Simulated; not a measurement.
**Decaying states in the gap of KScSO**

Wanted: the relaxed cell of KScSO, its band edges and its decay constants. It is built by putting S for part of the O in the KScO2 structure of space group R-3m, with the volume rescaled by atomic radii. The parent structure comes from the Materials Project.

Main program and level: unnamed code; PBE DFT, plane waves, PAW files, in the first sound run; inputs show where later runs differ.

Most raw output is cut from this account.

The structure was built from a prototype and need not be the compound's stable phase.

## Step 1: The starting structure

Symmetry: R3m, No. 160, trigonal system. Conventional cell: a = 3.331 Å, b = 3.331 Å, c = 18.947 Å, α = 90.00°, β = 90.00°, γ = 120.00°. K has 3 S at 2.80 Å and 3 O at 2.80 Å nearest. Nearest to Sc lie 3 S at 2.23 Å and 3 O at 2.23 Å. Nearest to S lie 3 Sc at 2.23 Å and 3 K at 2.80 Å. Nearest to O lie 3 Sc at 2.23 Å and 3 K at 2.80 Å. It derives from KScO2. S for part of the O in the KScO2 structure of space group R-3m. Farther neighbours and most contacts between anions are not listed.

## Step 2: Relaxing the new crystal

The substituted atoms don't fit the parent's cell, so cell and atoms relax together. A small smearing keeps the run stable in case the gap closes on the way.

Contents of input.yaml:

```yaml
crystal:
  lattice:
    - [1.6654596603, 0.9615535832, 6.3158039736]
    - [-1.6654596603, 0.9615535832, 6.3158039736]
    - [0.0, -1.9231071664, 6.3158039736]
  atoms:
    - { symbol: K, position: [0.0, 0.0, 0.0] }
    - { symbol: Sc, position: [0.5, 0.5, 0.5] }
    - { symbol: S, position: [0.77382971, 0.77382971, 0.77382971] }
    - { symbol: O, position: [0.22617029, 0.22617029, 0.22617029] }
kpoints:
  mp_grid: { grid: [8, 8, 8] }
scf:
  occupations: { method: gaussian, width: 0.03 }
hamiltonian:
  xc: pbe
output:
  forces: true
  stress: true
relax:
  f_tol: 0.02
  max_steps: 60
  cell: {}
```

Started as:

```console
> dft run input.yaml --threads 2 --pin off --max-ram 4096MiB --backend cpu --events-out ev --progress --plain --runs-dir out
```

The job ended after 29 s (2 threads of Intel Xeon Platinum 8488C (Sapphire Rapids), shared host; peak memory 0.49 GiB; 57 s of CPU time).

Relaxation path:

| step | energy less that of the first step (eV) | largest force component (eV/Å) | pressure (GPa) | volume (Å³) |
| --- | --- | --- | --- | --- |
| 1 | 0.0000 | 7.2660 | 29.57 | 60.69 |
| 2 | -1.7979 | 1.7582 | 9.25 | 66.60 |
| 3 | -2.0054 | 0.1996 | 1.96 | 70.15 |
| 4 | -2.0243 | 0.1469 | -0.05 | 72.11 |
| 5 | -2.0252 | 0.0313 | -0.09 | 72.03 |
| 6 | -2.0254 | 0.0284 | -0.02 | 71.96 |
| 7 | -2.0254 | 0.0249 | -0.01 | 71.98 |
| 8 | -2.0255 | 0.0002 | 0.00 | 71.96 |
| 9* | -2.0585 | 0.0023 | 0.63 | 71.96 |
| 10 | -2.0592 | 0.0037 | 0.07 | 72.56 |
| 11 | -2.0592 | 0.0008 | 0.00 | 72.65 |
| 12* | -2.0599 | 0.0007 | 0.00 | 72.65 |

Relaxation steps marked * repeat the geometry before them on a plane-wave basis chosen anew for their cell, so energy and pressure can jump there.

Forces are held to the 6 operations that the run works with; a distortion that breaks them can't arise in this run.

| conventional cell, symmetrised | before | after | change |
| --- | --- | --- | --- |
| a (Å) | 3.331 | 3.507 | +5.3 % |
| b (Å) | 3.331 | 3.507 | +5.3 % |
| c (Å) | 18.947 | 20.460 | +8.0 % |
| volume (Å³/atom) | 15.17 | 18.16 | +19.7 % |

The atoms that moved most (Å, as changes of fractional coordinates times the final cell):

| atom | dx | dy | dz | length |
| --- | --- | --- | --- | --- |
| Sc2 | 0.000 | 0.000 | 0.249 | 0.249 |
| K1 | 0.000 | 0.000 | -0.154 | 0.154 |
| S3 | 0.000 | 0.000 | -0.093 | 0.093 |

The relaxed structure:

```xyz
4
Lattice="1.7536 1.0125 6.8199 -1.7536 1.0125 6.8199 0.0000 -2.0249 6.8199" Properties=species:S:1:pos:R:3 pbc="T T T"
K     0.0000    0.0000   -0.1541
Sc    0.0000    0.0000   10.4788
S     0.0000    0.0000   15.7392
O     0.0000    0.0000    4.6256
```

This step gave:

```yaml
free_energy: -5149.1585 eV
fermi_energy: 8.614 eV
pressure: -0.001497 GPa
```

The largest force component on a free atom ends at 7.1e-4 eV/Å.

## Step 3: Band edges

The energy window and the wavevectors of the next steps follow from the band edges, so these are searched first, off the mesh as well.

Contents of input.yaml:

```yaml
crystal:
  lattice:
    - [1.7536176749, 1.0124516367, 6.8198762271]
    - [-1.7536176749, 1.0124516367, 6.8198762271]
    - [0.0, -2.0249032733, 6.8198762271]
  atoms:
    - { symbol: K, position: [-0.0075330919, -0.0075330919, -0.0075330919] }
    - { symbol: Sc, position: [0.512167923, 0.512167923, 0.512167923] }
    - { symbol: S, position: [0.7692824799, 0.7692824799, 0.7692824799] }
    - { symbol: O, position: [0.226082689, 0.226082689, 0.226082689] }
kpoints:
  mp_grid: { grid: [8, 8, 8] }
  band_path: { path: [VBM, CBM], npoints: 30 }
scf:
  occupations: { method: fixed }
hamiltonian:
  xc: pbe
output:
  eigenvalues: true
  write_potential: true
  write_density: true
  volumetric_format: npy
```

Elapsed: 6.2 s, on 2 threads; peak memory 0.44 GiB; 12 s of CPU time.

Numbers from this step:

* Fermi energy: 7.709 eV
* gap on the k-mesh: 1.809 eV
* gap on path: 1.809 eV, by band count; negative where bands overlap
* direct gap on path: 2.390 eV
* edge places on path: 0, 1.079 1/A along the path

Electronic bands along the path, in eV, zero at the Fermi level (highest filled level under fixed occupations); v1 is the highest filled band, c1 the lowest empty one:

| point | v4 | v3 | v2 | v1 | c1 | c2 | c3 | c4 |
| --- | --- | --- | --- | --- | --- | --- | --- | --- |
| VBM | -3.11 | -1.41 | 0.00 | 0.00 | 2.39 | 2.71 | 2.71 | 3.13 |
| halfway | -2.96 | -2.22 | -1.44 | -0.67 | 2.38 | 3.37 | 3.39 | 4.03 |
| CBM | -2.89 | -2.57 | -1.74 | -1.01 | 1.81 | 3.55 | 3.79 | 4.57 |

The searched edges give 1.81 eV, as on the mesh.

## Step 4: Complex bands, plane (101), k-mesh 8×8×8

This step: PBE DFT, plane waves, PAW files; complex bands by layer matching along the plane's normal.

The same crystal is laid in a cell whose first two vectors span the (101) plane (indices of the standard conventional cell, whose axes can be ordered otherwise than in the bulk input). At fixed energy and wavevector in the plane the solver finds all kz, real and complex. A few wavevectors are listed, (0, 0), (-0.5, 0) and (-0.5, -0.5) in units of the plane's reciprocal vectors; the slowest state needn't be among them.

Contents of input.yaml:

```yaml
crystal:
  lattice:
    - [7.114136983, 0.0, 0.0]
    - [0.864525088, 3.399014, 0.0]
    - [0.864525088, 1.589562818, 3.004427769]
  atoms:
    - { symbol: K, position: [0.9774007243, 0.0075330919, 0.0075330919] }
    - { symbol: Sc, position: [0.536503769, 0.487832077, 0.487832077] }
    - { symbol: S, position: [0.3078474397, 0.2307175201, 0.2307175201] }
    - { symbol: O, position: [0.678248067, 0.773917311, 0.773917311] }
kpoints:
  mp_grid: { grid: [8, 8, 8] }
scf:
  occupations: { method: fixed }
hamiltonian:
  xc: pbe
output:
  eigenvalues: true
  transmission:
    leads: [[0, 0]]
    kpoints: [[0.0, 0.0], [-0.5, 0.0], [-0.5, -0.5]]
    e_range: [-1.0, 2.81]
    de: 0.08
```

Elapsed: 26 s, on 2 threads; peak memory 0.65 GiB; 52 s of CPU time.

Numbers from this step:

```yaml
level_to_which_the_leads_are_filled: 0.9046 eV from the Fermi level
decay_constant_at_the_filling_level_zone_centre: 0.2140 Å⁻¹
decay_constant_at_the_filling_level_slowest_listed_point: 0.214 Å⁻¹
```

K parallel (0, 0); values up to 1.5 1/Å, a degenerate pair printed once or twice; energies at which all values exceed this have no row. The Im kz of the slowest decaying states by energy, zero at the highest filled level on the SCF mesh:

| energy (eV) | decay 1 (Å⁻¹) | decay 2 (Å⁻¹) | decay 3 (Å⁻¹) | decay 4 (Å⁻¹) |
| --- | --- | --- | --- | --- |
| -1.00 | 0.356 | 0.613 | 0.888 | 0.914 |
| -0.76 | 0.429 | 0.594 | 0.844 | 0.924 |
| -0.44 | 0.489 | 0.571 | 0.801 | 0.915 |
| -0.20 | 0.522 | 0.555 | 0.771 | 0.900 |
| -0.04 | 0.539 | 0.543 | 0.750 | 0.888 |
| 0.04 | 0.0524 | 0.0984 | 0.537 | 0.547 |
| 0.36 | 0.148 | 0.265 | 0.511 | 0.578 |
| 0.60 | 0.184 | 0.317 | 0.488 | 0.599 |
| 0.92 | 0.214 | 0.354 | 0.454 | 0.602 |
| 1.16 | 0.228 | 0.366 | 0.424 | 0.573 |
| 1.40 | 0.237 | 0.367 | 0.389 | 0.544 |
| 1.72 | 0.239 | 0.333 | 0.353 | 0.501 |
| 1.96 | 0.230 | 0.282 | 0.329 | 0.463 |
| 2.20 | 0.178 | 0.241 | 0.291 | 0.468 |
| 2.52 | 0.195 | 0.196 | 0.428 | 0.476 |
| 2.76 | 0.166 | 0.392 | 0.453 | 0.595 |

K parallel (-0.5, 0); values up to 1.5 1/Å, a degenerate pair printed once or twice; energies at which all values exceed this have no row. The Im kz of the slowest decaying states by energy, zero at the highest filled level on the SCF mesh:

| energy (eV) | decay 1 (Å⁻¹) | decay 2 (Å⁻¹) | decay 3 (Å⁻¹) | decay 4 (Å⁻¹) |
| --- | --- | --- | --- | --- |
| -1.00 | 0.303 | 0.497 | 0.874 | 0.881 |
| -0.84 | 0.335 | 0.508 | 0.872 | 0.922 |
| -0.68 | 0.360 | 0.516 | 0.861 | 0.902 |
| -0.52 | 0.379 | 0.523 | 0.851 | 0.882 |
| -0.36 | 0.395 | 0.528 | 0.841 | 0.861 |
| -0.28 | 0.402 | 0.530 | 0.835 | 0.850 |
| -0.12 | 0.413 | 0.533 | 0.824 | 0.827 |
| -0.04 | 0.0374 | 0.0691 | 0.418 | 0.534 |
| 0.04 | 0.0870 | 0.159 | 0.422 | 0.535 |
| 0.20 | 0.138 | 0.245 | 0.430 | 0.536 |
| 0.36 | 0.171 | 0.297 | 0.435 | 0.534 |
| 0.52 | 0.196 | 0.332 | 0.439 | 0.532 |
| 0.68 | 0.216 | 0.357 | 0.442 | 0.527 |
| 0.84 | 0.232 | 0.375 | 0.443 | 0.518 |
| 0.92 | 0.239 | 0.381 | 0.443 | 0.512 |
| 1.08 | 0.250 | 0.390 | 0.443 | 0.493 |
| 1.24 | 0.259 | 0.394 | 0.441 | 0.462 |
| 1.40 | 0.265 | 0.393 | 0.413 | 0.439 |
| 1.56 | 0.269 | 0.337 | 0.388 | 0.436 |
| 1.72 | 0.211 | 0.271 | 0.379 | 0.432 |
| 1.88 | 0.271 | 0.364 | 0.429 | 0.538 |
| 2.04 | 0.268 | 0.343 | 0.425 | 0.528 |
| 2.12 | 0.266 | 0.330 | 0.422 | 0.523 |
| 2.28 | 0.259 | 0.297 | 0.412 | 0.513 |
| 2.44 | 0.251 | 0.254 | 0.388 | 0.501 |
| 2.60 | 0.178 | 0.263 | 0.354 | 0.489 |
| 2.76 | 0.0159 | 0.313 | 0.320 | 0.475 |

K parallel (-0.5, 0). Re kz of states that move upwards against energy, zero at the highest filled level on the SCF mesh:

| energy (eV) | channel 1 (Å⁻¹) | channel 2 (Å⁻¹) |
| --- | --- | --- |
| -1.00 | -0.913 | -0.254 |
| -0.84 | -0.617 | -0.216 |
| -0.76 | -0.541 | -0.197 |
| -0.60 | -0.417 | -0.159 |
| -0.52 | -0.362 | -0.139 |
| -0.36 | -0.256 | -0.0953 |
| -0.20 | -0.141 | -0.0415 |
| -0.12 | -0.0667 | -0.00372 |
| -0.04 | - | - |
| 0.04 | - | - |
| 0.20 | - | - |
| 0.28 | - | - |
| 0.44 | - | - |
| 0.52 | - | - |
| 0.68 | - | - |
| 0.84 | - | - |
| 0.92 | - | - |
| 1.08 | - | - |
| 1.24 | - | - |
| 1.32 | - | - |
| 1.48 | - | - |
| 1.56 | - | - |
| 1.72 | - | - |
| 1.88 | -0.781 | - |
| 1.96 | -0.684 | - |
| 2.12 | -0.536 | - |
| 2.28 | -0.404 | - |
| 2.36 | -0.336 | - |
| 2.52 | -0.183 | - |
| 2.60 | -0.0930 | - |
| 2.76 | 0.143 | - |

K parallel (-0.5, -0.5); values up to 1.5 1/Å, a degenerate pair printed once or twice; energies at which all values exceed this have no row. The Im kz of the slowest decaying states by energy, zero at the highest filled level on the SCF mesh:

| energy (eV) | decay 1 (Å⁻¹) | decay 2 (Å⁻¹) | decay 3 (Å⁻¹) | decay 4 (Å⁻¹) |
| --- | --- | --- | --- | --- |
| -1.00 | 0.0266 | 0.0716 | 0.428 | 0.444 |
| -0.84 | 0.143 | 0.163 | 0.447 | 0.464 |
| -0.68 | 0.193 | 0.212 | 0.462 | 0.480 |
| -0.52 | 0.226 | 0.246 | 0.473 | 0.492 |
| -0.36 | 0.250 | 0.272 | 0.482 | 0.502 |
| -0.28 | 0.259 | 0.282 | 0.486 | 0.506 |
| -0.12 | 0.275 | 0.300 | 0.491 | 0.512 |
| -0.04 | 0.281 | 0.307 | 0.493 | 0.515 |
| 0.04 | 0.286 | 0.314 | 0.495 | 0.517 |
| 0.20 | 0.293 | 0.324 | 0.498 | 0.520 |
| 0.36 | 0.297 | 0.332 | 0.498 | 0.522 |
| 0.52 | 0.297 | 0.338 | 0.498 | 0.523 |
| 0.68 | 0.294 | 0.340 | 0.496 | 0.523 |
| 0.84 | 0.287 | 0.341 | 0.493 | 0.522 |
| 0.92 | 0.282 | 0.340 | 0.491 | 0.522 |
| 1.08 | 0.268 | 0.336 | 0.486 | 0.520 |
| 1.24 | 0.248 | 0.329 | 0.479 | 0.518 |
| 1.40 | 0.220 | 0.317 | 0.471 | 0.516 |
| 1.56 | 0.179 | 0.300 | 0.462 | 0.513 |
| 1.72 | 0.112 | 0.275 | 0.451 | 0.508 |
| 1.88 | 0.237 | 0.438 | 0.487 | 0.508 |
| 2.04 | 0.174 | 0.423 | 0.467 | 0.505 |
| 2.12 | 0.117 | 0.414 | 0.456 | 0.503 |
| 2.28 | 0.396 | 0.434 | 0.499 | 0.763 |
| 2.44 | 0.375 | 0.412 | 0.496 | 0.753 |
| 2.60 | 0.0649 | 0.353 | 0.387 | 0.492 |
| 2.76 | 0.156 | 0.334 | 0.360 | 0.489 |

At the listed wavevectors the last open channel is at -0.04 eV and the next at +1.88 eV on the grid. At +0.92 eV, the grid energy nearest the filling level (the middle of the gap on the SCF mesh), the slowest state at the listed wavevectors decays with κ = 0.214 Å⁻¹, its amplitude falling by e over 4.7 Å. Through 1 nm of this crystal that state's transmission falls by exp(−2 × 0.214 Å⁻¹ × 10 Å) = 0.014.

## Step 5: Complex bands, plane (110), k-mesh 12×12×12

The same for the (110) plane, at (0, 0) and (-0.5, -0.5), to see how the decay depends on direction.

Contents of input.yaml:

```yaml
crystal:
  lattice:
    - [7.114136983, 0.0, 0.0]
    - [-1.729050175, 5.823442701, 0.0]
    - [-0.864525088, 2.91172135, 1.753617675]
  atoms:
    - { symbol: K, position: [0.9774007243, 0.9924669081, 0.0] }
    - { symbol: Sc, position: [0.536503769, 0.512167923, 0.0] }
    - { symbol: S, position: [0.3078474397, 0.7692824799, 0.0] }
    - { symbol: O, position: [0.678248067, 0.226082689, 0.0] }
kpoints:
  mp_grid: { grid: [12, 12, 12] }
scf:
  occupations: { method: fixed }
hamiltonian:
  xc: pbe
output:
  eigenvalues: true
  transmission:
    leads: [[0, 0]]
    kpoints: [[0.0, 0.0], [-0.5, -0.5]]
    e_range: [-1.0, 2.81]
    de: 0.06
```

It took 83 s on 2 threads; peak memory 1.2 GiB; 2.7 min of CPU time.

This step gave:

| Quantity | Value |
| --- | --- |
| free energy | -5149.1588 eV |
| gap on the k-mesh | 1.810 eV |
| level to which the leads are filled | 0.9048 eV from the Fermi level |
| decay constant at the filling level, zone centre | 0.2093 Å⁻¹ |
| decay constant at the filling level, slowest listed point | 0.2093 Å⁻¹ |

K parallel (0, 0); values up to 1.5 1/Å, a degenerate pair printed once or twice; energies at which all values exceed this have no row. The Im kz of the slowest decaying states by energy, zero at the highest filled level on the SCF mesh:

| energy (eV) | decay 1 (Å⁻¹) | decay 2 (Å⁻¹) | decay 3 (Å⁻¹) | decay 4 (Å⁻¹) |
| --- | --- | --- | --- | --- |
| -1.00 | 0.0224 | 0.358 | 0.523 | 0.603 |
| -0.82 | 0.128 | 0.420 | 0.542 | 0.612 |
| -0.64 | 0.172 | 0.468 | 0.557 | 0.619 |
| -0.46 | 0.202 | 0.506 | 0.568 | 0.624 |
| -0.22 | 0.229 | 0.548 | 0.579 | 0.620 |
| -0.04 | 0.242 | 0.574 | 0.584 | 0.596 |
| 0.02 | 0.0370 | 0.0692 | 0.246 | 0.582 |
| 0.14 | 0.0953 | 0.180 | 0.252 | 0.571 |
| 0.32 | 0.139 | 0.258 | 0.268 | 0.544 |
| 0.50 | 0.168 | 0.260 | 0.332 | 0.514 |
| 0.68 | 0.189 | 0.258 | 0.394 | 0.472 |
| 0.92 | 0.209 | 0.249 | 0.441 | 0.583 |
| 1.10 | 0.220 | 0.236 | 0.445 | 0.578 |
| 1.28 | 0.217 | 0.226 | 0.450 | 0.562 |
| 1.46 | 0.187 | 0.230 | 0.474 | 0.496 |
| 1.64 | 0.138 | 0.230 | 0.393 | 0.494 |
| 1.82 | 0.225 | 0.343 | 0.482 | 0.495 |
| 2.00 | 0.213 | 0.294 | 0.460 | 0.463 |
| 2.24 | 0.159 | 0.232 | 0.393 | 0.425 |
| 2.42 | 0.195 | 0.310 | 0.379 | 0.474 |
| 2.60 | 0.0958 | 0.139 | 0.293 | 0.441 |
| 2.78 | 0.248 | 0.274 | 0.401 | 0.449 |

K parallel (0, 0). The Re kz of states that move upwards by energy, zero at the highest filled level on the SCF mesh:

| energy (eV) | channel 1 (Å⁻¹) | channel 2 (Å⁻¹) | channel 3 (Å⁻¹) | channel 4 (Å⁻¹) |
| --- | --- | --- | --- | --- |
| -1.00 | -0.576 | -0.328 | - | - |
| -0.82 | -0.504 | -0.280 | - | - |
| -0.64 | -0.431 | -0.237 | - | - |
| -0.46 | -0.355 | -0.193 | - | - |
| -0.22 | -0.236 | -0.128 | - | - |
| -0.04 | -0.0981 | -0.0525 | - | - |
| 0.02 | - | - | - | - |
| 0.14 | - | - | - | - |
| 0.32 | - | - | - | - |
| 0.50 | - | - | - | - |
| 0.68 | - | - | - | - |
| 0.92 | - | - | - | - |
| 1.10 | - | - | - | - |
| 1.28 | - | - | - | - |
| 1.46 | - | - | - | - |
| 1.64 | - | - | - | - |
| 1.82 | -1.75 | - | - | - |
| 2.00 | -1.63 | - | - | - |
| 2.24 | -1.52 | - | - | - |
| 2.42 | -1.44 | 0.0782 | - | - |
| 2.60 | -1.35 | 0.257 | - | - |
| 2.78 | -1.22 | 0.134 | 0.183 | 1.08 |

K parallel (-0.5, -0.5); values up to 1.5 1/Å, a degenerate pair printed once or twice; energies at which all values exceed this have no row. The Im kz of the slowest decaying states by energy, zero at the highest filled level on the SCF mesh:

| energy (eV) | decay 1 (Å⁻¹) | decay 2 (Å⁻¹) | decay 3 (Å⁻¹) | decay 4 (Å⁻¹) |
| --- | --- | --- | --- | --- |
| -1.00 | 0.0546 | 0.0546 | 0.420 | 0.496 |
| -0.82 | 0.283 | 0.462 | 0.514 | 0.742 |
| -0.64 | 0.360 | 0.491 | 0.526 | 0.726 |
| -0.46 | 0.130 | 0.404 | 0.512 | 0.535 |
| -0.22 | 0.188 | 0.440 | 0.533 | 0.542 |
| -0.04 | 0.214 | 0.456 | 0.545 | 0.545 |
| 0.02 | 0.221 | 0.459 | 0.545 | 0.548 |
| 0.14 | 0.232 | 0.463 | 0.547 | 0.553 |
| 0.32 | 0.246 | 0.463 | 0.550 | 0.559 |
| 0.50 | 0.255 | 0.454 | 0.553 | 0.563 |
| 0.68 | 0.261 | 0.440 | 0.557 | 0.565 |
| 0.92 | 0.263 | 0.410 | 0.561 | 0.566 |
| 1.10 | 0.261 | 0.379 | 0.562 | 0.563 |
| 1.28 | 0.256 | 0.338 | 0.541 | 0.561 |
| 1.46 | 0.245 | 0.284 | 0.518 | 0.556 |
| 1.64 | 0.205 | 0.229 | 0.494 | 0.55 |
| 1.82 | 0.205 | 0.468 | 0.542 | 0.566 |
| 2.00 | 0.163 | 0.44 | 0.533 | 0.564 |
| 2.24 | 0.399 | 0.519 | 0.561 | 0.808 |
| 2.42 | 0.365 | 0.506 | 0.558 | 0.785 |
| 2.60 | 0.116 | 0.328 | 0.492 | 0.555 |
| 2.78 | 0.148 | 0.283 | 0.476 | 0.552 |

At the listed wavevectors the last open channel is at -0.04 eV and the next at +1.82 eV on the grid. At +0.92 eV, the grid energy nearest the filling level (the middle of the gap on the SCF mesh), the slowest state at the listed wavevectors decays with κ = 0.209 Å⁻¹, its amplitude falling by e over 4.8 Å; the first such run, plane (101), gave 0.214 Å⁻¹.

## Step 6: Band edges at another level, cutoff 1240 eV

This step: PBE DFT, plane waves, norm-conserving files.

The edges again with norm-conserving files, at the same atoms. Against that run the cutoff is 1240 eV against 420.

Contents of input.yaml:

```yaml
crystal:
  lattice:
    - [1.7536176749, 1.0124516367, 6.8198762271]
    - [-1.7536176749, 1.0124516367, 6.8198762271]
    - [0.0, -2.0249032733, 6.8198762271]
  atoms:
    - { symbol: K, position: [-0.0075330919, -0.0075330919, -0.0075330919] }
    - { symbol: Sc, position: [0.512167923, 0.512167923, 0.512167923] }
    - { symbol: S, position: [0.7692824799, 0.7692824799, 0.7692824799] }
    - { symbol: O, position: [0.226082689, 0.226082689, 0.226082689] }
kpoints:
  mp_grid: { grid: [8, 8, 8] }
  band_path: { path: [VBM, CBM], npoints: 30 }
scf:
  occupations: { method: fixed }
hamiltonian:
  xc: pbe
  pseudopotentials: { kind: nc }
output:
  eigenvalues: true
```

Wall time 27 s (2 threads); peak memory 0.64 GiB; 54 s of CPU time.

Numbers from this step:

```
free energy        : -2855.7036 eV
Fermi energy       : 7.752 eV
gap on the k-mesh  : 1.813 eV
gap on path        : 1.813 eV, by band count; negative where bands overlap
direct gap on path : 2.395 eV
```

(Continued in part 2 of 2.)

[Logs are printed without paths, hosts, clocks, repeated set-up lines and the standing remarks that a program may print on its own settings, such as how far it seeks lower states.]

[Hosts, paths, dates, database ids (printed as entryN), source tags and the programs' standing remarks are cut or masked in the printed files.]
